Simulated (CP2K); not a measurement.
# Near-edge X-ray absorption of cyanate by TDDFT, part 2 of 3

Where do the core excitations of cyanate lie (C K and O K edges), and which settings decide that?

CP2K 2026.2; core excitations of cyanate by linear-response TDDFT with core-valence separation.

So far. Step 2 (Geometry): The optimisation converged. Bond lengths (Å): O1–C2 1.244, C2–N3 1.204. Step 4 (GW2X correction, C K edge): Against PBEh(45%) in aug-cc-pVTZ, the leading line moves by +5.45 eV, to 289.65 eV.

### 6. GW2X correction, O K edge

Level of this step: core excitations by linear-response TDDFT with core-valence separation, all-electron GAPW, PBEh(45%), GW2X correction of the core level (CP2K).

Changed: GW2X switched on. The orbitals of the earlier run with this functional and basis are copied in, so most of the SCF is skipped.

Contents of run.inp:

```
&GLOBAL
  PROJECT mol
  RUN_TYPE ENERGY
  PRINT_LEVEL LOW
&END GLOBAL
&FORCE_EVAL
  &DFT
    BASIS_SET_FILE_NAME EMSL_BASIS_SETS
    POTENTIAL_FILE_NAME POTENTIAL
    AUTO_BASIS RI_XAS MEDIUM
    CHARGE -1
    &MGRID
      CUTOFF 300
      REL_CUTOFF 50
      NGRIDS 5
    &END MGRID
    &QS
      METHOD GAPW
    &END QS
    &POISSON
      PERIODIC NONE
      PSOLVER WAVELET
    &END POISSON
    &SCF
      SCF_GUESS RESTART
      EPS_SCF 1.0E-07
      MAX_SCF 60
    &END SCF
    &XC
      &XC_FUNCTIONAL
        &HYB_GGA_XC_PBEH
          _BETA 0.45
        &END HYB_GGA_XC_PBEH
      &END XC_FUNCTIONAL
      &HF
        FRACTION 0.45
        &MEMORY
          MAX_MEMORY 3000
        &END MEMORY
      &END HF
    &END XC
    &XAS_TDP
      &DONOR_STATES
        DEFINE_EXCITED BY_INDEX
        ATOM_LIST 1
        STATE_TYPES 1s
        N_SEARCH 3
        LOCALIZE
      &END DONOR_STATES
      TAMM_DANCOFF T
      N_EXCITED 30
      GRID O 150 200
      &KERNEL
        RI_REGION 3
        &XC_FUNCTIONAL
          &HYB_GGA_XC_PBEH
            _BETA 0.45
          &END HYB_GGA_XC_PBEH
        &END XC_FUNCTIONAL
        &EXACT_EXCHANGE
          FRACTION 0.45
        &END EXACT_EXCHANGE
      &END KERNEL
      &GW2X
      &END GW2X
    &END XAS_TDP
    &LOCALIZE
    &END LOCALIZE
  &END DFT
  &SUBSYS
    &CELL
      ABC 11 11 11
      PERIODIC NONE
    &END CELL
    &TOPOLOGY
      &CENTER_COORDINATES
      &END CENTER_COORDINATES
    &END TOPOLOGY
    &COORD
      O     1.098444    0.554603    0.000000
      C    -0.011962   -0.005825   -0.000000
      N    -1.086482   -0.548778   -0.000000
    &END COORD
    &KIND O
      BASIS_SET aug-cc-pVTZ
      POTENTIAL ALL
    &END KIND
    &KIND C
      BASIS_SET aug-cc-pVTZ
      POTENTIAL ALL
    &END KIND
    &KIND N
      BASIS_SET aug-cc-pVTZ
      POTENTIAL ALL
    &END KIND
  &END SUBSYS
&END FORCE_EVAL
```

Started as:

```
OMP_NUM_THREADS=2 cp2k.psmp -i run.inp -o run.out
```

Numbers of over 12 decimals in the logs are rounded to 6 here.

The log of the run:

```text
 [... SCF ...]
 Total energy:                                              -167.998613
 [...]
  # Start of calculations for donor state of type 1s for atom   1 of kind O
    The following localized MO(s) have been associated with the donor state(s)
    based on the overlap with the components of a minimal STO basis:
                                             Spin   MO index     overlap(sum)
                                                1          1          0.99955
[...]
4                        0.000299
      Final GW2X shift for this donor MO (eV):   2.718295
    Calculations done:
    First singlet XAS excitation energy (eV):                531.604107
    Ionization potentials for XPS (GW2X):                    529.229812
  !===========================================================================!
  !     End of TDDFPT driven X-rays absorption spectroscopy calculations      !
  !===========================================================================!
 ENERGY| Total FORCE_EVAL ( QS ) energy [hartree]           -167.260811
```

Wall time 17 s (2 threads of Arm Neoverse V1, shared host); peak memory 1.4 GiB.

The closing ENERGY line (-167.261 Ha) differs from the SCF total energy (-167.999 Ha); it is printed after the GW2X step and isn't used here.

Against PBEh(45%) in aug-cc-pVTZ, the leading line moves by +2.71 eV, to 533.61 eV.

| atom | GW2X shift (eV) | core ionisation energy (eV) | leading line (eV) | term value (eV) |
| --- | --- | --- | --- | --- |
| O1 | 2.72 | 529.23 | 533.61 | -4.38 |

### 7. Another functional, C K edge

Changed: functional from PBEh(45%) to PBE.

Contents of run.inp:

```
&GLOBAL
  PROJECT mol
  RUN_TYPE ENERGY
  PRINT_LEVEL LOW
&END GLOBAL
&FORCE_EVAL
  &DFT
    BASIS_SET_FILE_NAME EMSL_BASIS_SETS
    POTENTIAL_FILE_NAME POTENTIAL
    AUTO_BASIS RI_XAS MEDIUM
    CHARGE -1
    &MGRID
      CUTOFF 300
      REL_CUTOFF 50
      NGRIDS 5
    &END MGRID
    &QS
      METHOD GAPW
    &END QS
    &POISSON
      PERIODIC NONE
      PSOLVER WAVELET
    &END POISSON
    &SCF
      SCF_GUESS ATOMIC
      EPS_SCF 1.0E-07
      MAX_SCF 60
    &END SCF
    &XC
      &XC_FUNCTIONAL
        &PBE
        &END PBE
      &END XC_FUNCTIONAL
    &END XC
    &XAS_TDP
      &DONOR_STATES
        DEFINE_EXCITED BY_INDEX
        ATOM_LIST 2
        STATE_TYPES 1s
        N_SEARCH 3
        LOCALIZE
      &END DONOR_STATES
      TAMM_DANCOFF T
      N_EXCITED 30
      GRID C 150 200
      &KERNEL
        RI_REGION 3
        &XC_FUNCTIONAL
          &PBE
          &END PBE
        &END XC_FUNCTIONAL
      &END KERNEL
    &END XAS_TDP
    &LOCALIZE
    &END LOCALIZE
  &END DFT
  &SUBSYS
    &CELL
      ABC 11 11 11
      PERIODIC NONE
    &END CELL
    &TOPOLOGY
      &CENTER_COORDINATES
      &END CENTER_COORDINATES
    &END TOPOLOGY
    &COORD
      O     1.098444    0.554603    0.000000
      C    -0.011962   -0.005825   -0.000000
      N    -1.086482   -0.548778   -0.000000
    &END COORD
    &KIND O
      BASIS_SET aug-cc-pVTZ
      POTENTIAL ALL
    &END KIND
    &KIND C
      BASIS_SET aug-cc-pVTZ
      POTENTIAL ALL
    &END KIND
    &KIND N
      BASIS_SET aug-cc-pVTZ
      POTENTIAL ALL
    &END KIND
  &END SUBSYS
&END FORCE_EVAL
```

The log of the run:

```text
 [... SCF ...]
 Total energy:                                              -168.018076
 [...]
  # Start of calculations for donor state of type 1s for atom   2 of kind C
    The following localized MO(s) have been associated with the donor state(s)
    based on the overlap with the components of a minimal STO basis:
                                             Spin   MO index     overlap(sum)
                                                1          3          1.01496
    The next best overlap for spin 1 is 0.00000 for MO with index    1
    Mulliken population analysis retricted to the associated MO(s) yields:
                                                  Spin  MO index     charge
                                                     1         3      1.017
    Calculations done:
    First singlet XAS excitation energy (eV):                268.482749
  !===========================================================================!
  !     End of TDDFPT driven X-rays absorption spectroscopy calculations      !
  !===========================================================================!
 ENERGY| Total FORCE_EVAL ( QS ) energy [hartree]           -168.018076
```

Run time: 24 s. Hardware: 2 threads; peak memory 0.99 GiB; 40 s of CPU time.

Against PBEh(45%) in aug-cc-pVTZ, the leading line moves by -14.86 eV, to 269.34 eV; the strength of C2's goes from 0.1377 to 0.0017, so the two may not be the same state. The next line of C2 over the strength cut lies 1.60 eV higher, against 0.92.

### 8. Another functional, O K edge

Changed: functional from PBEh(45%) to PBEh(60%).

Contents of run.inp:

```
&GLOBAL
  PROJECT mol
  RUN_TYPE ENERGY
  PRINT_LEVEL LOW
&END GLOBAL
&FORCE_EVAL
  &DFT
    BASIS_SET_FILE_NAME EMSL_BASIS_SETS
    POTENTIAL_FILE_NAME POTENTIAL
    AUTO_BASIS RI_XAS MEDIUM
    CHARGE -1
    &MGRID
      CUTOFF 300
      REL_CUTOFF 50
      NGRIDS 5
    &END MGRID
    &QS
      METHOD GAPW
    &END QS
    &POISSON
      PERIODIC NONE
      PSOLVER WAVELET
    &END POISSON
    &SCF
      SCF_GUESS ATOMIC
      EPS_SCF 1.0E-07
      MAX_SCF 60
    &END SCF
    &XC
      &XC_FUNCTIONAL
        &HYB_GGA_XC_PBEH
          _BETA 0.60
        &END HYB_GGA_XC_PBEH
      &END XC_FUNCTIONAL
      &HF
        FRACTION 0.6
        &MEMORY
          MAX_MEMORY 3000
        &END MEMORY
      &END HF
    &END XC
    &XAS_TDP
      &DONOR_STATES
        DEFINE_EXCITED BY_INDEX
        ATOM_LIST 1
        STATE_TYPES 1s
        N_SEARCH 3
        LOCALIZE
      &END DONOR_STATES
      TAMM_DANCOFF T
      N_EXCITED 30
      GRID O 150 200
      &KERNEL
        RI_REGION 3
        &XC_FUNCTIONAL
          &HYB_GGA_XC_PBEH
            _BETA 0.60
          &END HYB_GGA_XC_PBEH
        &END XC_FUNCTIONAL
        &EXACT_EXCHANGE
          FRACTION 0.6
        &END EXACT_EXCHANGE
      &END KERNEL
    &END XAS_TDP
    &LOCALIZE
    &END LOCALIZE
  &END DFT
  &SUBSYS
    &CELL
      ABC 11 11 11
      PERIODIC NONE
    &END CELL
    &TOPOLOGY
      &CENTER_COORDINATES
      &END CENTER_COORDINATES
    &END TOPOLOGY
    &COORD
      O     1.098444    0.554603    0.000000
      C    -0.011962   -0.005825   -0.000000
      N    -1.086482   -0.548778   -0.000000
    &END COORD
    &KIND O
      BASIS_SET aug-cc-pVTZ
      POTENTIAL ALL
    &END KIND
    &KIND C
      BASIS_SET aug-cc-pVTZ
      POTENTIAL ALL
    &END KIND
    &KIND N
      BASIS_SET aug-cc-pVTZ
      POTENTIAL ALL
    &END KIND
  &END SUBSYS
&END FORCE_EVAL
```

The log of the run:

```text
 [... SCF ...]
 Total energy:                                              -167.996028
 [...]
  # Start of calculations for donor state of type 1s for atom   1 of kind O
    The following localized MO(s) have been associated with the donor state(s)
    based on the overlap with the components of a minimal STO basis:
                                             Spin   MO index     overlap(sum)
                                                1          1          0.99933
    The next best overlap for spin 1 is 0.00000 for MO with index    1
    Mulliken population analysis retricted to the associated MO(s) yields:
                                                  Spin  MO index     charge
                                                     1         1      1.000
    Calculations done:
    First singlet XAS excitation energy (eV):                535.621464
  !===========================================================================!
  !     End of TDDFPT driven X-rays absorption spectroscopy calculations      !
  !===========================================================================!
 ENERGY| Total FORCE_EVAL ( QS ) energy [hartree]           -167.996028
```

Elapsed: 35 s, on 2 threads; peak memory 1.4 GiB; 58 s of CPU time.

For O1 the rule picks another line of the list in the two runs, so no shift is given.

### 9. Another functional, C K edge

Changed: functional from PBEh(45%) to PBEh(60%). The orbitals of the earlier run with this functional and basis are copied in, so most of the SCF is skipped.

Contents of run.inp:

```
&GLOBAL
  PROJECT mol
  RUN_TYPE ENERGY
  PRINT_LEVEL LOW
&END GLOBAL
&FORCE_EVAL
  &DFT
    BASIS_SET_FILE_NAME EMSL_BASIS_SETS
    POTENTIAL_FILE_NAME POTENTIAL
    AUTO_BASIS RI_XAS MEDIUM
    CHARGE -1
    &MGRID
      CUTOFF 300
      REL_CUTOFF 50
      NGRIDS 5
    &END MGRID
    &QS
      METHOD GAPW
    &END QS
    &POISSON
      PERIODIC NONE
      PSOLVER WAVELET
    &END POISSON
    &SCF
      SCF_GUESS RESTART
      EPS_SCF 1.0E-07
      MAX_SCF 60
    &END SCF
    &XC
      &XC_FUNCTIONAL
        &HYB_GGA_XC_PBEH
          _BETA 0.60
        &END HYB_GGA_XC_PBEH
      &END XC_FUNCTIONAL
      &HF
        FRACTION 0.6
        &MEMORY
          MAX_MEMORY 3000
        &END MEMORY
      &END HF
    &END XC
    &XAS_TDP
      &DONOR_STATES
        DEFINE_EXCITED BY_INDEX
        ATOM_LIST 2
        STATE_TYPES 1s
        N_SEARCH 3
        LOCALIZE
      &END DONOR_STATES
      TAMM_DANCOFF T
      N_EXCITED 30
      GRID C 150 200
      &KERNEL
        RI_REGION 3
        &XC_FUNCTIONAL
          &HYB_GGA_XC_PBEH
            _BETA 0.60
          &END HYB_GGA_XC_PBEH
        &END XC_FUNCTIONAL
        &EXACT_EXCHANGE
          FRACTION 0.6
        &END EXACT_EXCHANGE
      &END KERNEL
    &END XAS_TDP
    &LOCALIZE
    &END LOCALIZE
  &END DFT
  &SUBSYS
    &CELL
      ABC 11 11 11
      PERIODIC NONE
    &END CELL
    &TOPOLOGY
      &CENTER_COORDINATES
      &END CENTER_COORDINATES
    &END TOPOLOGY
    &COORD
      O     1.098444    0.554603    0.000000
      C    -0.011962   -0.005825   -0.000000
      N    -1.086482   -0.548778   -0.000000
    &END COORD
    &KIND O
      BASIS_SET aug-cc-pVTZ
      POTENTIAL ALL
    &END KIND
    &KIND C
      BASIS_SET aug-cc-pVTZ
      POTENTIAL ALL
    &END KIND
    &KIND N
      BASIS_SET aug-cc-pVTZ
      POTENTIAL ALL
    &END KIND
  &END SUBSYS
&END FORCE_EVAL
```

The log of the run:

```text
 [... SCF ...]
 Total energy:                                              -167.996028
 [...]
  # Start of calculations for donor state of type 1s for atom   2 of kind C
    The following localized MO(s) have been associated with the donor state(s)
    based on the overlap with the components of a minimal STO basis:
                                             Spin   MO index     overlap(sum)
                                                1          3          1.00573
    The next best overlap for spin 1 is 0.00000 for MO with index    1
    Mulliken population analysis retricted to the associated MO(s) yields:
                                                  Spin  MO index     charge
                                                     1         3      1.007
    Calculations done:
    First singlet XAS excitation energy (eV):                287.961064
  !===========================================================================!
  !     End of TDDFPT driven X-rays absorption spectroscopy calculations      !
  !===========================================================================!
 ENERGY| Total FORCE_EVAL ( QS ) energy [hartree]           -167.996028
```

Wall time 16 s (2 threads); peak memory 1.4 GiB.

Against PBEh(45%) in aug-cc-pVTZ, the leading line moves by +3.76 eV, to 287.96 eV; the strength of C2's goes from 0.1377 to 0.1708. The next line of C2 over the strength cut lies 7.60 eV higher, against 0.92.

[end of part 2 of 3]

[Banner, clock and machine lines of the logs are left out without a mark of their own.]

[Logs are printed without paths, hosts, clocks, repeated set-up lines and the standing remarks that a program may print on its own settings, such as how far it seeks lower states.]

[Hosts, paths, dates, database ids (printed as entryN), source tags and the programs' standing remarks are cut or masked in the printed files.]
